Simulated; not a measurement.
## 1T-MnCl2 monolayer in a perpendicular field

What dipole does a perpendicular field induce in the 1T-MnCl2 monolayer, and does the gap follow? A positive field points along +c.

Main program and level: unnamed code; plane-wave DFT, PBE-D3(BJ), built-in PAW (set soft_1); PAW set soft_1.

This is a report of a sequence of runs, with most program output left out.

### Step 1. Starting point

The cell holds 3 atoms: 2 Cl and 1 Mn. Its edges and angles: a = 3.720 Å, b = 3.720 Å, c = 34.959 Å, α = 90.0°, β = 90.0°, γ = 120.0°. Vacuum lies along c.

Structure file:

```cif
data_structure
_symmetry_space_group_name_H-M 'P 1'
_symmetry_Int_Tables_number 1
_cell_length_a 3.7200
_cell_length_b 3.7200
_cell_length_c 34.9587
_cell_angle_alpha 90.000
_cell_angle_beta 90.000
_cell_angle_gamma 120.000
_cell_volume 418.96
loop_
_atom_site_label
_atom_site_type_symbol
_atom_site_fract_x
_atom_site_fract_y
_atom_site_fract_z
_atom_site_occupancy
Cl1 Cl 0.66667 0.33333 0.47199 1
Mn2 Mn 0.00000 0.00000 0.50000 1
Cl3 Cl 0.33333 0.66667 0.52801 1
```

### Step 2. Relaxing the slab

The starting cell is a guess, so the in-plane lattice and the atoms are relaxed first, with the slab cut off from its images along the normal.

The input, input.yaml:

```yaml
crystal:
  lattice:
    - [3.72, 0.0, 0.0]
    - [-1.86, 3.2216145021, 0.0]
    - [0.0, 0.0, 34.9587345402]
  atoms:
    - { symbol: Cl, position: [0.6666666667, 0.3333333333, 0.471985048] }
    - { symbol: Mn, position: [0.0, 0.0, 0.5], spin: 4.0 }
    - { symbol: Cl, position: [0.3333333333, 0.6666666667, 0.528014952] }
  periodic: [true, true, false]
magnetization:
  spin_polarized: true
kpoints:
  mp_grid: { grid: [12, 12, 1] }
hamiltonian:
  xc: pbe
  dispersion: d3bj
  pseudopotentials: { kind: paw, paw: { folder: soft_1 } }
scf:
  occupations: { method: fermi_dirac, width: 0.05 }
  convergence: { dr2_threshold: 1.0e-09 }
relax:
  f_tol: 0.004
  max_steps: 90
  cell: {}
output:
  write_potential: true
  write_density: true
  volumetric_format: npy
```

The run is started by

```sh
dft run input.yaml --threads 2 --pin off --max-ram 3072MiB --backend cpu --events-out ev --progress --plain --runs-dir out
```

The job ended after 84 s (2 threads of Arm Neoverse V1, shared host; peak memory 0.75 GiB).

The steps of the relaxation:

| step | energy less that of the first step (eV) | largest force component (eV/Å) | volume (Å³) |
| --- | --- | --- | --- |
| 1 | 0.0000 | 4.4426 | 418.96 |
| 2 | -0.9798 | 1.2585 | 428.53 |
| 3 | -1.2169 | 0.2370 | 404.73 |
| 4 | -1.2242 | 0.0373 | 401.20 |
| 5 | -1.2247 | 0.0224 | 402.21 |
| 6 | -1.2251 | 0.0010 | 405.61 |
| 7* | -1.2245 | 0.0005 | 405.61 |

Relaxation steps marked * repeat the geometry before them on a plane-wave basis chosen anew for their cell, so energy and pressure can jump there.

The run keeps the 12 symmetry operations that it works with, so distortions that break them were not tested.

| cell as run | before | after | change |
| --- | --- | --- | --- |
| a (Å) | 3.720 | 3.660 | -1.6 % |
| b (Å) | 3.720 | 3.660 | -1.6 % |

The atoms that moved most (Å, along periodic axes as changes of fractional coordinates times the final cell, across vacuum about the mean position):

```csv
atom,dx,dy,dz,length
Cl3,0.000,0.000,0.420,0.420
Cl1,0.000,0.000,-0.420,0.420
```

The relaxed structure:

```xyz
3
Lattice="3.6602 0.0000 0.0000 -1.8301 3.1699 0.0000 0.0000 0.0000 34.9587" Properties=species:S:1:pos:R:3
Cl    1.8301    1.0566   16.0796
Mn    0.0000    0.0000   17.4794
Cl    0.0000    2.1132   18.8792
```

Numbers from this step:

* total moment: 5.000 μB
* site moments: 0.1187, 4.371, 0.1187 μB

Site moment by atom:

```csv
atom,site moment (μB)
Cl1,0.12
Mn2,4.37
Cl3,0.12
```

The lattice constant a goes from 3.720 to 3.660 Å.

### Step 3. Atoms held, field 0

A sawtooth potential applies the field, turning back in the middle of the vacuum. With the dipole correction the typed value is the field outside the slab. The induced dipole is small, so the SCF threshold is tight.

The cell differs from the one that the last finished run ended in (c 34.959 → 20.800 Å).

The input, input.yaml:

```yaml
crystal:
  lattice:
    - [3.6602426765, 0.0, 0.0]
    - [-1.8301213382, 3.1698631419, 0.0]
    - [0.0, 0.0, 20.7995788229]
  atoms:
    - { symbol: Cl, position: [0.6666666667, 0.3333333333, 0.4327010694], spin: 0.12 }
    - { symbol: Mn, position: [0.0, 0.0, 0.5], spin: 4.37 }
    - { symbol: Cl, position: [0.3333333333, 0.6666666667, 0.5672989306], spin: 0.12 }
magnetization:
  spin_polarized: true
kpoints:
  mp_grid: { grid: [18, 18, 1] }
  band_path:
    path: [[0, 0, 0], [0.5, 0, 0], [0.33333333, 0.33333333, 0], [0, 0, 0]]
    npoints: 16
hamiltonian:
  xc: pbe
  dispersion: d3bj
  pseudopotentials: { kind: paw, paw: { folder: soft_1 } }
scf:
  occupations: { method: fermi_dirac, width: 0.02585 }
  convergence: { dr2_threshold: 1.0e-10 }
efield:
  axis: 3
  dipole_correction: true
  ramp_position: 0.97
  ramp_width: 0.06
  amplitude: 0
output:
  dos: { projected: true, e_range: [-6, 5] }
  write_potential: true
  write_density: true
  volumetric_format: npy
  elf: true
```

Wall time 42 s (2 threads); peak memory 0.7 GiB.

Numbers from this step:

```yaml
gap_on_the_k_mesh: 1.709 eV
dipole_along_the_normal: 2.55e-8 e·Å
gap_along_the_path: 1.709 eV
ionisation_energy_upper_face: 6.277 eV
electron_affinity_upper_face: 4.568 eV
gap_the_smaller_of_path_and_mesh: 1.709 eV
```

Running mean over a fixed 2.7 Å (it still follows the layers) of the planar mean; the ramp of the sawtooth is left out. Electron's electrostatic potential energy less the Fermi level against z:

z (Å), electron's electrostatic potential energy less the Fermi level (eV) and a bar from the least value:
```
      3.0       5.42 ##############################
      3.5       5.42 ##############################
      4.0       5.42 ##############################
      4.5       5.42 ##############################
      5.0       5.42 ##############################
      5.5       5.42 ##############################
      6.0       5.41 ##############################
      6.5       5.33 ##############################
      7.0       4.89 #############################
      7.5       3.42 #########################
      8.0       1.44 ####################
      8.5      -0.47 ###############
      9.0      -3.07 #########
      9.5      -5.60 ###
     10.0      -6.61 
     10.5      -6.74 
     11.0      -6.38 #
     11.5      -4.72 #####
     12.0      -1.93 ############
     12.5       0.32 #################
     13.0       2.24 ######################
     13.5       4.12 ###########################
     14.0       5.17 #############################
     14.5       5.38 ##############################
     15.0       5.42 ##############################
     15.5       5.42 ##############################
     16.0       5.42 ##############################
     16.5       5.42 ##############################
     17.0       5.42 ##############################
     17.5       5.42 ##############################
```

The density of states has structure finer than the step of the table below, so its rows give means over 0.2 eV, whole bins alone (the curve runs from -6 to 2.85 eV). Peaks (eV: height): total -5.39: 12.8, -4.81: 10.7, -3.79: 10.1, -2.36: 10.8, -1.07: 9.52, 1.77: 15.0, 2.24: 9.51; up -5.39: 11.1, -4.81: 9.70, -2.80: 8.77, -2.47: 8.50, -2.36: 10.8, -1.23: 7.80, -1.07: 9.52; down -5.12: 7.61, -3.79: 8.38, -2.99: 6.91, 1.20: 7.15, 1.77: 15.0, 2.24: 9.51, 2.44: 6.07.

Density of states against energy, zero at the Fermi level of the run, which the smearing sets inside the gap; means over each step; values in states/eV a cell:

```csv
energy (eV),total,up,down
-5.8,1.96,1.70,0.261
-5.6,2.46,1.48,0.987
-5.4,4.27,2.74,1.53
-5.2,3.56,0.967,2.59
-5.0,3.38,0.797,2.58
-4.8,4.97,4.05,0.920
-4.6,4.32,3.58,0.749
-4.4,2.76,1.96,0.804
-4.2,2.81,1.32,1.49
-4.0,5.36,2.29,3.07
-3.8,7.71,1.98,5.73
-3.6,4.05,1.17,2.89
-3.4,3.20,0.957,2.24
-3.2,3.10,1.20,1.91
-3.0,2.57,0.193,2.38
-2.8,5.03,4.81,0.214
-2.6,3.65,3.65,0
-2.4,6.35,6.35,0
-2.2,0.338,0.338,0
-2.0,0,0,0
-1.8,0,0,0
-1.6,0,0,0
-1.4,0.267,0.267,0
-1.2,4.47,4.47,0
-1.0,5.31,5.31,0
-0.8,0.204,0.204,0
-0.6,0,0,0
-0.4,0,0,0
-0.2,0,0,0
0.0,0,0,0
0.2,0,0,0
0.4,0,0,0
0.6,0,0,0
0.8,0.215,0,0.215
1.0,1.62,0,1.62
1.2,2.95,0,2.95
1.4,2.19,0,2.19
1.6,3.65,0,3.65
1.8,4.01,0,4.01
2.0,0.192,0,0.192
2.2,5.60,0,5.60
2.4,3.94,0,3.94
2.6,0.458,0,0.458
```

Projected DOS per atom over height of the atomic layer and energy from the Fermi level. Layers: Cl Mn Cl from below.

Ten even steps from '_' (0.00 states/eV) to '@' (4.06 states/eV), each cell a mean:
```
__::__
__%%__
__##__
__**__
__--__
______
______
______
______
::++::
__..__
______
__--__
__@@__
::::::
--__--
**..**
--..--
==--==
--..--
--..--
......
```
Columns: height of the atomic layer (Å) from 9 to 11.8; rows upwards: energy from the Fermi level (eV) from -5.96 to 2.77.

Projected DOS per atom, spin up over height of the atomic layer and energy from the Fermi level. Layers: Cl Mn Cl from below.

Ten even steps from '_' (0.00 states/eV) to '@' (4.06 states/eV), each cell a mean:
```
______
______
______
______
______
______
______
______
______
::++::
__..__
______
__--__
__@@__
__::__
..__..
..__..
..__..
------
__..__
::..::
..__..
```
Columns: height of the atomic layer (Å) from 9 to 11.8; rows upwards: energy from the Fermi level (eV) from -5.96 to 2.77.

Projected DOS per atom, spin down over height of the atomic layer and energy from the Fermi level. Layers: Cl Mn Cl from below.

Ten even steps from '0' (0.00 states/eV) to '9' (3.36 states/eV), each cell a mean:
```
020
090
090
070
040
000
000
000
000
000
000
000
000
000
202
303
515
202
101
303
101
000
```
Columns: height of the atomic layer (Å) from 9 to 11.8; rows upwards: energy from the Fermi level (eV) from -5.96 to 2.77.

Deep bands are left out, so band numbers here count from the lowest band kept and differ from the log's. The electronic bands at the labelled points (eV, zero at the Fermi level of the run, which the smearing sets inside the gap; # counts the bands kept):

```csv
point,up #8,up #9,up #10,up #11,down #7,down #8,down #9,down #10
Γ,-2.94,-2.50,-0.85,-0.85,1.20,1.20,1.45,2.28
halfway,-2.47,-2.29,-1.32,-0.98,1.05,1.56,1.69,2.12
M,-2.65,-2.50,-1.00,-0.93,0.86,1.75,1.79,2.39
halfway,-2.56,-2.44,-1.14,-1.05,1.15,1.72,1.72,2.29
K,-2.42,-2.42,-1.18,-1.18,1.47,1.64,1.64,2.33
halfway,-2.38,-2.36,-1.20,-1.18,1.32,1.33,1.77,2.14
Γ,-2.94,-2.50,-0.85,-0.85,1.20,1.20,1.45,2.28
```

Spin density in the ca plane at fractional y = 0.000, with atoms of Mn within 0.2 Å of it.

Values in e/Å³, 6 rows by 16 columns, each cell a mean:
```
0.0 0.0 0.0 0.0 0.0 0.0 0.0 0.0 2.0 1.2 0.0 0.0 0.0 0.0 0.0 0.0
0.0 0.0 0.0 0.0 0.0 0.0 0.0 0.0 0.1 0.1 0.0 0.0 0.0 0.0 0.0 0.0
0.0 0.0 0.0 0.0 0.0 0.0 0.0 0.0 0.0 0.0 0.0 0.0 0.0 0.0 0.0 0.0
0.0 0.0 0.0 0.0 0.0 0.0 0.0 0.0 0.0 0.0 0.0 0.0 0.0 0.0 0.0 0.0
0.0 0.0 0.0 0.0 0.0 0.0 0.0 0.0 0.3 0.2 0.0 0.0 0.0 0.0 0.0 0.0
0.0 0.0 0.0 0.0 0.0 0.0 0.0 0.0 3.2 1.8 0.0 0.0 0.0 0.0 0.0 0.0
```
Columns run along c (16.0 Å, from fractional 0.08 to 0.85 of the cell), rows up along a (3.7 Å). Atoms in or near the plane, at fractional coordinates: Mn at (0.50, 0.00).

ELF in the ca plane at fractional y = 0.000, with atoms of Mn within 0.2 Å of it. It is the smooth field of the valence electrons, not physical close to the nuclei.

Ten even steps from '0' (0.00) to '9' (0.78), each cell a mean:
```
00000000000000000000014787410000000000000000
00000000000000000011212454212110000000000000
00000000000000000245642111246542000000000000
00000000000000002478985212589874200000000000
00000000000000013689996212799985310000000000
00000000000000012589996212699975200000000000
00000000000000001357763111367753100000000000
00000000000000000123321232123321000000000000
00000000000000000000113676311000000000000000
00000000000000000000014898410000000000000000
```
Columns run along c (16.0 Å, from fractional 0.08 to 0.85 of the cell), rows up along a (3.7 Å). Atoms in or near the plane, at fractional coordinates: Mn at (0.50, 0.00).

Electrostatic potential energy in the ca plane at fractional y = 0.000, with atoms of Mn within 0.2 Å of it. With pseudopotentials it is smooth inside the atoms' cores, unlike the true potential.

Ten even steps from '0' (-32 eV) to '9' (3 eV), each cell a mean:
```
99999999999999999999871000178999999999999999
99999999999999999999985101589999999999999999
99999999999999999999987656789999999999999999
99999999999999999999888888888999999999999999
99999999999999999998888999888899999999999999
99999999999999999998888888888899999999999999
99999999999999999999888777888999999999999999
99999999999999999999986323689999999999999999
99999999999999999999872000378999999999999999
99999999999999999999860000178999999999999999
```
Columns run along c (16.0 Å, from fractional 0.08 to 0.85 of the cell; values clipped at the 3rd and 97th percentile), rows up along a (3.7 Å). Atoms in or near the plane, at fractional coordinates: Mn at (0.50, 0.00).

The gap is 1.71 eV, with the valence edge 6.28 eV and the conduction edge 4.57 eV under the upper vacuum level.

### Step 4. Atoms held, field 0.1 V/Å

input.yaml, as its differences from that of step 3:

```diff
@@ -26,7 +26,6 @@
   dipole_correction: true
-  ramp_position: 0.97
-  ramp_width: 0.06
-  amplitude: 0
+  ramp_position: 0.9385
+  ramp_width: 0.1231
+  amplitude: 0.1
 output:
-  dos: { projected: true, e_range: [-6, 5] }
   write_potential: true
@@ -34,2 +33 @@
   volumetric_format: npy
-  elf: true
```

Run time: 41 s. Hardware: 2 threads; peak memory 0.7 GiB.

The dipole is 0.0257 e·Å, and the gap 1.709 eV.

### Step 5. Atoms held, field -0.1 V/Å

input.yaml, as its differences from that of step 4:

```diff
@@ -28,3 +28,3 @@
   ramp_width: 0.1231
-  amplitude: 0.1
+  amplitude: -0.1
 output:
```

It took 40 s on 2 threads; peak memory 0.7 GiB.

The dipole is -0.0257 e·Å, and the gap 1.709 eV.

### Step 6. Response, atoms held

This step: plane-wave DFT, PBE-D3(BJ), built-in PAW (set soft_1); response to a field along the normal, atoms held; PAW set soft_1.

The dipoles give the slope, and the difference of two potentials shows where the field is screened.

Numbers from this step:

| Item | Value |
| --- | --- |
| equivalent conductor thickness p/(ε₀AE) | 4.006 Å |
| distance between the outer atoms | 2.800 Å |

Dipole of the cell against applied field:

```csv
applied field (V/Å),dipole of the cell (e·Å)
-0.1000,-0.0257
0.0000,0
0.1000,0.0257
```

The total moment stays at 5 μB for applied field from -0.1 to 0.1 V/Å.

Local field over the applied field, running mean. From the potentials at -0.1 and 0.1 V/Å; running mean over 2.5 Å. Local field over applied field against z:

z (Å), local field over applied field and a bar from the least value:
```
      4.5      1.000 ##############################
      5.0      0.999 ##############################
      5.5      0.995 ##############################
      6.0      0.984 #############################
      6.5      0.953 ############################
      7.0      0.875 #########################
      7.5      0.741 ####################
      8.0      0.578 ###############
      8.5      0.417 #########
      9.0      0.291 ####
      9.5      0.218 #
     10.0      0.189 
     10.5      0.183 
     11.0      0.197 #
     11.5      0.241 ##
     12.0      0.335 ######
     12.5      0.479 ###########
     13.0      0.645 #################
     13.5      0.800 #######################
     14.0      0.913 ###########################
     14.5      0.969 #############################
     15.0      0.990 ##############################
     15.5      0.997 ##############################
     16.0      0.999 ##############################
     16.5      1.000 ##############################
```

Electrons, planar mean, per unit field. Table of induced electron density by z:

```csv
z (Å),induced electron density (e/Å³ per V/Å)
4.04,3.7e-7
4.48,1.2e-6
4.91,3.7e-6
5.34,1.2e-5
5.78,3.5e-5
6.21,1.0e-4
6.64,2.9e-4
7.08,7.5e-4
7.51,0.00177
7.94,0.00325
8.38,0.00319
8.81,0.00135
9.24,4.2e-4
9.68,-9.0e-4
10.11,-8.4e-4
10.69,8.4e-4
11.12,9.0e-4
11.56,-4.2e-4
11.99,-0.00135
12.42,-0.00319
12.86,-0.00325
13.29,-0.00177
13.72,-7.5e-4
14.16,-2.9e-4
14.59,-1.0e-4
15.02,-3.5e-5
15.46,-1.2e-5
15.89,-3.7e-6
16.32,-1.2e-6
16.76,-3.7e-7
```

By hand: between -0.1 and 0.1 V/Å the dipole changes by 0.05137 e·Å, a slope of 0.2569 e·Å²/V. A perfect conductor of thickness t has p = ε₀AEt, so t = 180.95 × 0.2569 / 11.602 = 4.01 Å (e/ε₀ = 180.95 V·Å, A in Å²).

The induced dipole is that of a conductor 4.01 Å thick.

### Step 7. Summary of results

| Property | Result |
| --- | --- |
| gap without field | 1.71 eV |
| ionisation energy, upper face | 6.28 eV |
| electron affinity, upper face | 4.57 eV |
| equivalent conductor thickness, atoms held | 4.01 Å |

**Reading.** The induced dipole equals that of a perfect conductor 4.01 Å thick, while the outer atoms lie 2.80 Å apart; an out-of-plane ε follows only once a thickness t is chosen, by 1 − 1/ε = 4.01 Å / t. The gap stays within 0.01 eV of 1.71 eV over the fields run, up to 0.1 V/Å in size. Semilocal functionals give gaps that are too small, and excitons are not included. The magnetic order is the one reached from the typed start; other orders were not compared.

[Logs are printed without paths, hosts, clocks, repeated set-up lines and the standing remarks that a program may print on its own settings, such as how far it seeks lower states.]

[Hosts, paths, dates, database ids (printed as entryN), source tags and the programs' standing remarks are cut or masked in the printed files.]

[Maps of the electrostatic potential energy from the program leave out the sawtooth potential of an applied field or a dipole correction, so their vacuum need not be flat; planar profiles and work functions include it.]
